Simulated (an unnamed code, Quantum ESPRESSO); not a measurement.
# Ir(100), 3 layers, 2×2 cell, C on a top site: simulated STM images, part 4 of 4

Wanted: constant-height and constant-current maps of Ir(100), 3 layers, 2×2 cell, C on a top site.

Quantum ESPRESSO 7.5; plane-wave DFT, PBE, GBRV ultrasoft pseudopotentials; geometry and cross-check by the unnamed code with PAW datasets.

So far. Step 2 (Geometry from the unnamed code): The relaxation lowers the energy by 143 meV an atom. Held were the atoms numbered 1, 2, 3 and 4; the forces quoted are those on the free ones. Step 4 (Potential by pp.x): The vacuum slopes by 37 meV/Å, alike on both sides: the field of the images of an uncorrected polar slab, so these levels are no clean work functions.

### 9. Cross-check with the unnamed code

A second code with its own PAW datasets, on the same atoms.

Level of this step: plane-wave DFT, PBE, unnamed-code PAW (unnamed code).

The input, input.yaml:

```yaml
crystal:
  lattice:
    - [5.4305800795, 0.0, 0.0]
    - [0.0, 5.4305800795, 0.0]
    - [0.0, 0.0, 20.84]
  atoms:
    - { symbol: Ir, position: [0.0, 0.0, 0.3598848369] }
    - { symbol: Ir, position: [0.0, 0.5, 0.3598848369] }
    - { symbol: Ir, position: [0.5, 0.0, 0.3598848369] }
    - { symbol: Ir, position: [0.5, 0.5, 0.3598848369] }
    - { symbol: Ir, position: [0.2472060821, 0.2472060821, 0.449388406] }
    - { symbol: Ir, position: [0.2472060821, 0.7527939179, 0.449388406] }
    - { symbol: Ir, position: [0.7527939179, 0.2472060821, 0.449388406] }
    - { symbol: Ir, position: [0.7527939179, 0.7527939179, 0.449388406] }
    - { symbol: Ir, position: [0.0, 0.0, 0.5521444084] }
    - { symbol: Ir, position: [0.0, 0.5, 0.5388576013] }
    - { symbol: Ir, position: [0.5, 0.0, 0.5388576013] }
    - { symbol: Ir, position: [0.5, 0.5, 0.5369077095] }
    - { symbol: C, position: [0.0, 0.0, 0.6347865393] }
kpoints:
  mp_grid: { grid: [8, 8, 1] }
hamiltonian:
  xc: pbe
scf:
  occupations: { method: fermi_dirac, width: 0.05 }
  convergence: { dr2_threshold: 1.0e-08 }
output:
  band_densities:
    - { e_range: [-0.5, 0.0] }
    - { e_range: [0.0, 0.5] }
    - { e_range: [-1.5, 0.0] }
  write_potential: true
  write_density: true
  volumetric_format: npy
```

Run with:

```console
> dft run input.yaml --threads 4 --pin off --max-ram 8192MiB --backend cpu --events-out ev --progress --plain --runs-dir out
```

Numbers of over 12 decimals in the logs are rounded to 6 here.

The program printed:

```text
[...]
Crystal: 13 atoms, lattice volume = 614.597 Å³
Basis set: ecut = 420 eV, 11945 PW (Γ)
Bands: 125, of which v1, the nominal top of the filled ones, is band 104 counted from 1 (103 counted from 0)
Symmetry: 8 space group operations
[...]
k-points: 15 of 64
[...]
SCF iter   1: F=—  HF=-143462.002262 eV  |F-HF|=—  |Δ(HF+E_count)|=         —  Δρ=7.63e-3  dr2=1.76e0  ethr=1.77e-3  ⟨swp⟩=8.5  Hψ=8132  notcnv=0  defer=30
[...]
SCF iter  10: F=-143461.956914 eV  HF=-143461.956914 eV  |F-HF|=3.84e-8  |Δ(HF+E_count)|=   1.63e-7  Δρ=1.04e-6  dr2=8.41e-9  ethr=4.81e-12  ⟨swp⟩=14.3  Hψ=7254  notcnv=0
SCF 1 converged in 10 iterations: F = -143461.956914 eV  dr2 = 8.41e-9
[...]
SCF converged after 10 iterations
Free energy (F): -143461.956914 eV
[...]
Internal energy: -143461.826410 eV  (E = F + TS)
E sigma→0 (E₀):  -143461.891662 eV
Entropy (-TS):   -0.130504 eV (-10.039 meV/atom)
Fermi energy:    3.114507 eV
[...]
--- Band table (eV; the first three rows and the last of 15) ---
  k-point 0: bands = [... 100 lower, 3.3640, 3.3640, 3.5647, 3.5682, 3.7606, 3.7729, 3.8204, 3.8204, ... 17 higher]
  k-point 1: bands = [... 100 lower, 3.1912, 3.3208, 3.4344, 3.4566, 3.5859, 3.7348, 3.7643, 3.8537, ... 17 higher]
  k-point 2: bands = [... 100 lower, 2.8604, 3.0951, 3.1512, 3.2256, 3.4729, 3.6345, 3.6559, 3.8141, ... 17 higher]
  k-point 14: bands = [... 100 lower, 1.9970, 2.1553, 2.1653, 2.1653, 2.3004, 2.3793, 2.8747, 2.8747, ... 17 higher]
--- Band densities, each state counted as filled ---
  window                                       electrons  max residual (eV)  cut levels
  e_range: [-0.5, 0]                            8.531250             7.9e-6           0
  e_range: [0, 0.5]                             7.562500             3.4e-4           0
  e_range: [-1.5, 0]                           25.875000             7.9e-6           0
```

Elapsed: 37 s, on 4 threads of Arm Neoverse V2, shared host; peak memory 2.3 GiB.

Read from the output:

* free energy: -143461.9569 eV
* energy at zero smearing: -143461.8917 eV
* smearing term TS: 0.1305 eV
* Fermi energy: 3.115 eV
* corrugation, -0.5 to 0 eV, current set at 2.5 Å: 1.216 Å
* corrugation, -0.5 to 0 eV, current set at 3.5 Å: 0.9799 Å
* decay constant κ of the states from -0.5 to 0 eV (the density falls as exp(−2κz)): 1.341 Å⁻¹
* apparent barrier height (κ/0.512)², -0.5 to 0 eV: 6.855 eV
* corrugation, 0 to 0.5 eV, current set at 2.5 Å: 1.072 Å
* corrugation, 0 to 0.5 eV, current set at 3.5 Å: 0.8785 Å
* decay constant κ of the states from 0 to 0.5 eV (the density falls as exp(−2κz)): 1.349 Å⁻¹
* apparent barrier height (κ/0.512)², 0 to 0.5 eV: 6.934 eV
* corrugation, -1.5 to 0 eV, current set at 2.5 Å: 1.275 Å
* corrugation, -1.5 to 0 eV, current set at 3.5 Å: 1.066 Å

Tip height over the top atom over a1 and a2. Window -0.5 to 0 eV about the Fermi level; constant current, set by the mean density at 2.5 Å.

Ten even steps from '_' (1.79 Å) to '@' (3.01 Å), each cell a mean:
```
@@@@@@@@@@%%%%##**++++==--::::::::::--==++****##%%%%@@@@@@@@
@@@@@@@@%%%%####**++==----::::::::::--====++**##%%%%%%@@@@@@
@@@@@@%%%%%%##****++==--::::....::::----==++****##%%%%%%@@@@
%%%%%%%%####****++==----::..........::----==++**######%%%%%%
##########****++==----::..............::--====++****########
**********++++==--::::....__________....::----==++++********
++++++++====----::::....______________....::::--====++++++++
========----::::....____________________......::------======
--------::::......__________________________....::::::------
::::::::::......______________________________......::::::::
::::::::......__________________________________......::::::
::::::::......________________________________........::::::
----::::::::......__________________________......::::::----
====------::::......______________________....::::--------==
++++++======--::::....__________________....::----======++++
******++++++==----::....____________....::::--====++++******
########****++====--::::....______....::::--==++++****######
%%%%%%######**++++==--::::..........::::--==++++**####%%%%%%
@@@@%%%%%%####**++====--::::......::::--==++++**####%%%%%%@@
@@@@@@@@%%%%####**++==--::::::::::::----==++**####%%%%@@@@@@
@@@@@@@@@@%%%%##**++====--::::::::::--==++****##%%%%@@@@@@@@
@@@@@@@@@@%%%%##**++++==--::::::::::--==++****##%%%%@@@@@@@@
```
Columns: a1 from 0 to 0.975; rows upwards: a2 from 0 to 0.975.

Tip height over the top atom over a1 and a2. Window -0.5 to 0 eV about the Fermi level; constant current, set by the mean density at 3.5 Å.

Ten even steps from '0' (2.91 Å) to '9' (3.89 Å), each cell a mean:
```
999998877655443334456677889999
999998877655433334455677889999
999888776554433333445667788999
888887766544332223345566778888
888777665443322222334556677788
777766554433221112233445666777
666655443322111111122344555666
555544433221100001112233444555
444443322111000000011223334444
443333221110000000001122233334
333332221100000000000112223333
333332221100000000001112233333
444433322110000000011122333444
555444332211100000111223344455
665555443222111111122334455556
766665544332211111223345566667
777776655433222222234455667777
888877765544322223344566777888
999888776554333333445667788899
999988876654433333455677888999
999998877655443334455677889999
999998877655443334456678899999
```
Columns: a1 from 0 to 0.975; rows upwards: a2 from 0 to 0.975.

### 10. SCF with pw.x, with conv_thr = 0.0001, mixing_mode = plain, mixing_beta = 0.1 and electron_maxstep = 60

A sensitivity test on the input.

Level of this step: plane-wave DFT, PBE, GBRV ultrasoft pseudopotentials (Quantum ESPRESSO 7.5).

The input, scf.w0.in:

```
&control
  prefix = 'scf.w0'
  outdir = './out'
  pseudo_dir = './pseudo'
  calculation = 'scf'
  tprnfor = .true.
/
&system
  ibrav = 0
  nat = 13
  ntyp = 2
  ecutwfc = 40
  ecutrho = 200
  occupations = 'smearing'
  smearing = 'gaussian'
  degauss = 0.01
/
&electrons
  conv_thr = 0.0001
  mixing_beta = 0.1
  electron_maxstep = 60
  mixing_mode = 'plain'
/
ATOMIC_SPECIES
  Ir  192.2170  ir_pbe_v1.2.uspp.F.UPF
  C   12.0110  c_pbe_v1.2.uspp.F.UPF
CELL_PARAMETERS angstrom
  5.43058007950000 0.00000000000000 0.00000000000000
  0.00000000000000 5.43058007950000 0.00000000000000
  0.00000000000000 0.00000000000000 20.84000000000000
ATOMIC_POSITIONS crystal
  Ir  0.000000000000 0.000000000000 0.359884836900
  Ir  0.000000000000 0.500000000000 0.359884836900
  Ir  0.500000000000 0.000000000000 0.359884836900
  Ir  0.500000000000 0.500000000000 0.359884836900
  Ir  0.247206082063 0.247206082063 0.449388406012
  Ir  0.247206082063 0.752793917937 0.449388406012
  Ir  0.752793917937 0.247206082063 0.449388406012
  Ir  0.752793917937 0.752793917937 0.449388406012
  Ir  -0.000000000000 0.000000000000 0.552144408379
  Ir  0.000000000000 0.500000000000 0.538857601349
  Ir  0.500000000000 0.000000000000 0.538857601349
  Ir  0.500000000000 0.500000000000 0.536907709503
  C   -0.000000000000 0.000000000000 0.634786539331
K_POINTS automatic
  4 4 1 0 0 0
```

Run with:

```console
> OMP_NUM_THREADS=1 mpirun -n 4 pw.x -nk 1 -in scf.w0.in > scf.w0.out
```

The program printed:

```text
[banner, memory and clock lines left out]
Program PWSCF v.7.5 starts
[citation notice left out]

[...]
Message from routine setup:
[...]
bravais-lattice index     =            0
     lattice parameter (alat)  =      10.2623  a.u.
     unit-cell volume          =    4147.5035 (a.u.)^3
     number of atoms/cell      =           13
     number of atomic types    =            2
     number of electrons       =       184.00
     number of Kohn-Sham states=          110
     kinetic-energy cutoff     =      40.0000  Ry
     charge density cutoff     =     200.0000  Ry
     scf convergence threshold =      1.0E-04
     mixing beta               =       0.1000
     number of iterations used =            8  plain     mixing
     Exchange-correlation= SLA  PW   PBE  PBE
                           (   1   4   3   4   0   0   0)

[...]
PseudoPot. # 1 for Ir read from file:
     ./pseudo/ir_pbe_v1.2.uspp.F.UPF
     Pseudo is Ultrasoft + core correction, Zval = 15.0
     Generated by new atomic code, or converted to UPF format
     Using radial grid of  983 points,  7 beta functions with:
                l(1) =   0
                l(2) =   0
                l(3) =   1
                l(4) =   1
                l(5) =   1
                l(6) =   2
                l(7) =   2
     Q(r) pseudized with  8 coefficients,  rinner =    1.400   1.400   1.400
                                                       1.400   1.400

     PseudoPot. # 2 for C  read from file:
     ./pseudo/c_pbe_v1.2.uspp.F.UPF
     Pseudo is Ultrasoft + core correction, Zval =  4.0
     Generated by new atomic code, or converted to UPF format
     Using radial grid of  721 points,  4 beta functions with:
                l(1) =   0
                l(2) =   0
                l(3) =   1
                l(4) =   1
     Q(r) pseudized with  8 coefficients,  rinner =    1.100   1.100   1.100

     atomic species   valence    mass     pseudopotential
     Ir               15.00   192.21700     Ir( 1.00)
     C                 4.00    12.01100     C ( 1.00)

      8 Sym. Ops. (no inversion) found

[...]
number of k points=     6  Gaussian smearing, width (Ry)=  0.0100
[...]
Dense  grid:   198109 G-vectors     FFT dimensions: (  48,  48, 180)

     Smooth grid:   141863 G-vectors     FFT dimensions: (  45,  45, 160)

     Initial potential from superposition of free atoms

     starting charge     177.9996, renormalised to     184.0000

     negative rho (up, down):  4.396E+00 0.000E+00
     Starting wfcs are  148 randomized atomic wfcs

     Self-consistent Calculation

     iteration #  1     ecut=    40.00 Ry     beta= 0.10
     Davidson diagonalization with overlap
     ethr =  1.00E-02,  avg # of iterations =  6.2

     negative rho (up, down):  4.265E+00 0.000E+00

     total energy              =   -2192.00451265 Ry
     estimated scf accuracy    <      24.99037496 Ry

     iteration #  2     ecut=    40.00 Ry     beta= 0.10
[...]
negative rho (up, down):  4.232E+00 0.000E+00

[...]
total energy              =   -2191.59704805 Ry
     estimated scf accuracy    <      46.85966881 Ry

     iteration #  3     ecut=    40.00 Ry     beta= 0.10
[...]
negative rho (up, down):  4.160E+00 0.000E+00

[...]
total energy              =   -2192.39729957 Ry
     estimated scf accuracy    <      22.15607020 Ry

     iteration #  4     ecut=    40.00 Ry     beta= 0.10
[...]
negative rho (up, down):  4.028E+00 0.000E+00

[...]
total energy              =   -2192.13872970 Ry
     estimated scf accuracy    <       3.62214089 Ry

     iteration #  5     ecut=    40.00 Ry     beta= 0.10
[...]
negative rho (up, down):  3.835E+00 0.000E+00

[...]
total energy              =   -2191.68774714 Ry
     estimated scf accuracy    <       1.25027502 Ry

     iteration #  6     ecut=    40.00 Ry     beta= 0.10
[...]
negative rho (up, down):  3.823E+00 0.000E+00

[...]
total energy              =   -2191.91415560 Ry
     estimated scf accuracy    <       0.12447228 Ry

[...]
iteration # 10     ecut=    40.00 Ry     beta= 0.10
[...]
negative rho (up, down):  3.758E+00 0.000E+00

[...]
total energy              =   -2191.90654674 Ry
     estimated scf accuracy    <       0.00514840 Ry

     iteration # 11     ecut=    40.00 Ry     beta= 0.10
[...]
negative rho (up, down):  3.758E+00 0.000E+00

[...]
total energy              =   -2191.90706676 Ry
     estimated scf accuracy    <       0.00056262 Ry

     iteration # 12     ecut=    40.00 Ry     beta= 0.10
[...]
negative rho (up, down):  3.758E+00 0.000E+00

[...]
total energy              =   -2191.90713830 Ry
     estimated scf accuracy    <       0.00018752 Ry

     iteration # 13     ecut=    40.00 Ry     beta= 0.10
[...]
negative rho (up, down):  3.755E+00 0.000E+00

[...]
End of self-consistent calculation

          k = 0.0000 0.0000 0.0000 ( 17739 PWs)   bands (ev):

   -47.2456 -47.1250 -47.1157 -47.0734 -47.0734 -46.8941 -46.8941 -46.8660
   -46.7730 -46.6537 -46.6537 -46.6024 -46.5853 -46.5430 -46.5430 -46.3069
   -46.3069 -46.2453 -46.2453 -46.2111 -46.2111 -46.0118 -45.9321 -45.9176
   -45.9176 -45.9095 -45.9070 -45.8968 -45.8968 -45.8673 -45.8673 -45.8670
   -45.8640 -45.8640 -45.8397 -45.8353  -7.5459  -6.5831  -4.3634  -4.3634
    -4.2590  -4.1793  -4.1300  -4.0590  -3.8936  -3.7718  -3.6196  -3.4430
    -3.4430  -2.3797  -2.3026  -2.2769  -2.1319  -1.6609  -1.6609  -1.1690
    -1.1690  -1.0584  -0.8838  -0.8617  -0.8617  -0.5112  -0.5007  -0.5007
    -0.4906  -0.4822  -0.2547  -0.2095  -0.2095  -0.1536   0.5612   0.7186
     0.7186   1.1930   1.2033   1.3114   1.6342   1.6342   1.7858   2.1147
     2.2487   2.2487   2.5139   2.5667   2.5667   2.6254   2.8502   2.8982
     3.1277   3.1277   3.2931   3.3123   3.4765   3.4986   3.5594   3.5594
     3.9366   3.9366   3.9504   4.3186   4.6121   4.7723   5.0152   5.0497
     5.1665   5.1665   5.4139   5.8863   5.8863   6.8447

          k = 0.0000 0.2500 0.0000 ( 17743 PWs)   bands (ev):

   -47.2412 -47.1133 -47.0782 -47.0639 -47.0165 -46.8919 -46.8714 -46.8571
   -46.8019 -46.7183 -46.6677 -46.6455 -46.6029 -46.5335 -46.5202 -46.2901
   -46.2496 -46.2446 -46.2169 -46.1944 -46.1750 -46.0025 -45.9642 -45.9483
   -45.9331 -45.9254 -45.9215 -45.9154 -45.8986 -45.8966 -45.8949 -45.8708
   -45.8680 -45.8646 -45.8406 -45.8380  -7.4609  -6.2522  -4.5742  -3.9788
    -3.9335  -3.9132  -3.8527  -3.8016  -3.6661  -3.4550  -3.4030  -3.3696
    -3.2113  -2.7407  -2.0669  -2.0567  -1.9478  -1.8549  -1.6924  -1.4428
    -1.3625  -1.2745  -1.2075  -0.8816  -0.8158  -0.5921  -0.4800  -0.4283
    -0.3470  -0.3032  -0.2558  -0.1757  -0.0806   0.1360   0.2381   0.4524
     0.6642   1.0409   1.0629   1.2484   1.4841   1.4871   1.5186   1.6599
     1.7488   1.9810   2.1440   2.3444   2.4128   2.4423   2.5186   2.5472
     2.5975   2.8231   2.8976   2.9668   3.2170   3.3612   3.3943   3.5566
     3.5904   3.6367   3.6703   3.7675   4.0920   4.4386   4.6754   5.2728
     5.7277   5.9009   6.1136   6.1804   6.3510   7.2382

[...]
the Fermi energy is     2.8742 ev

!    total energy              =   -2191.90731092 Ry
     estimated scf accuracy    <       0.00009058 Ry
     smearing contrib. (-TS)   =      -0.01123979 Ry
     internal energy E=F+TS    =   -2191.89607113 Ry

     The total energy is F=E-TS. E is the sum of the following terms:
     one-electron contribution =  -13962.01019931 Ry
     hartree contribution      =    7010.05087070 Ry
     xc contribution           =    -607.29834481 Ry
     ewald contribution        =    5367.36160230 Ry

     convergence has been achieved in  13 iterations

     negative rho (up, down):  3.755E+00 0.000E+00

     Forces acting on atoms (cartesian axes, Ry/au):

     atom    1 type  1   force =     0.00000000    0.00000000    0.00536990
     atom    2 type  1   force =     0.00000000    0.00000000    0.00582166
     atom    3 type  1   force =     0.00000000    0.00000000    0.00582166
     atom    4 type  1   force =     0.00000000    0.00000000   -0.00654389
     atom    5 type  1   force =     0.00010684    0.00010684   -0.00069794
     atom    6 type  1   force =     0.00010684   -0.00010684   -0.00069794
     atom    7 type  1   force =    -0.00010684    0.00010684   -0.00069794
     atom    8 type  1   force =    -0.00010684   -0.00010684   -0.00069794
     atom    9 type  1   force =     0.00000000    0.00000000   -0.00465404
     atom   10 type  1   force =     0.00000000    0.00000000   -0.00200394
     atom   11 type  1   force =     0.00000000    0.00000000   -0.00200394
     atom   12 type  1   force =     0.00000000    0.00000000   -0.00176938
     atom   13 type  2   force =     0.00000000    0.00000000    0.00275376

     Total force =     0.013487     Total SCF correction =     0.075111
     SCF correction compared to forces is large: reduce conv_thr to get better values

[...]
```

The changed values were drawn from a wide range, not chosen for quality; the comparison shows what they did here together.

Beside the run it was changed from:

```tsv
quantity	this run	unchanged run	difference
free energy (eV)	-29822.42	-29822.42	7.4e-4
SCF iterations	13	19
```

The free energy moves by +0.057 meV an atom.

Of the changes, the loose conv_thr is the one that can move converged levels.

### 11. What came out

```
corrugation, -0.5 to 0 eV, current set at 2.5 Å : 1.23 Å
corrugation, 0 to 0.5 eV, current set at 2.5 Å  : 1.11 Å
corrugation, -1.5 to 0 eV, current set at 2.5 Å : 1.31 Å
```

The largest range of heights, 1.31 Å, belongs to the window -1.5 to 0 eV. For filled states (-0.5 to 0 eV) the brightest point lies 0.0 Å, in the plane, from a top C atom, and the map's contrast (largest over least) is 31. For empty states (0 to 0.5 eV) the brightest point lies 0.0 Å, in the plane, from a top C atom, and the map's contrast (largest over least) is 39. Corrugations from the two codes differ by at most 0.04 Å. The images are Tersoff-Hamann maps for an s-wave tip at heights below those of a real microscope, with no tip-induced band bending. Spin-orbit coupling is left out; depending on the atoms that carry the levels of interest, it can split and shift them by tenths of an eV to an eV or more.

[Logs are printed without paths, hosts, clocks, repeated set-up lines and the standing remarks that a program may print on its own settings, such as how far it seeks lower states.]

[Hosts, paths, dates, database ids (printed as entryN), source tags and the programs' standing remarks are cut or masked in the printed files.]

[Maps of the electrostatic potential energy from the unnamed code leave out the sawtooth potential of an applied field or a dipole correction, so their vacuum need not be flat; planar profiles and work functions include it.]
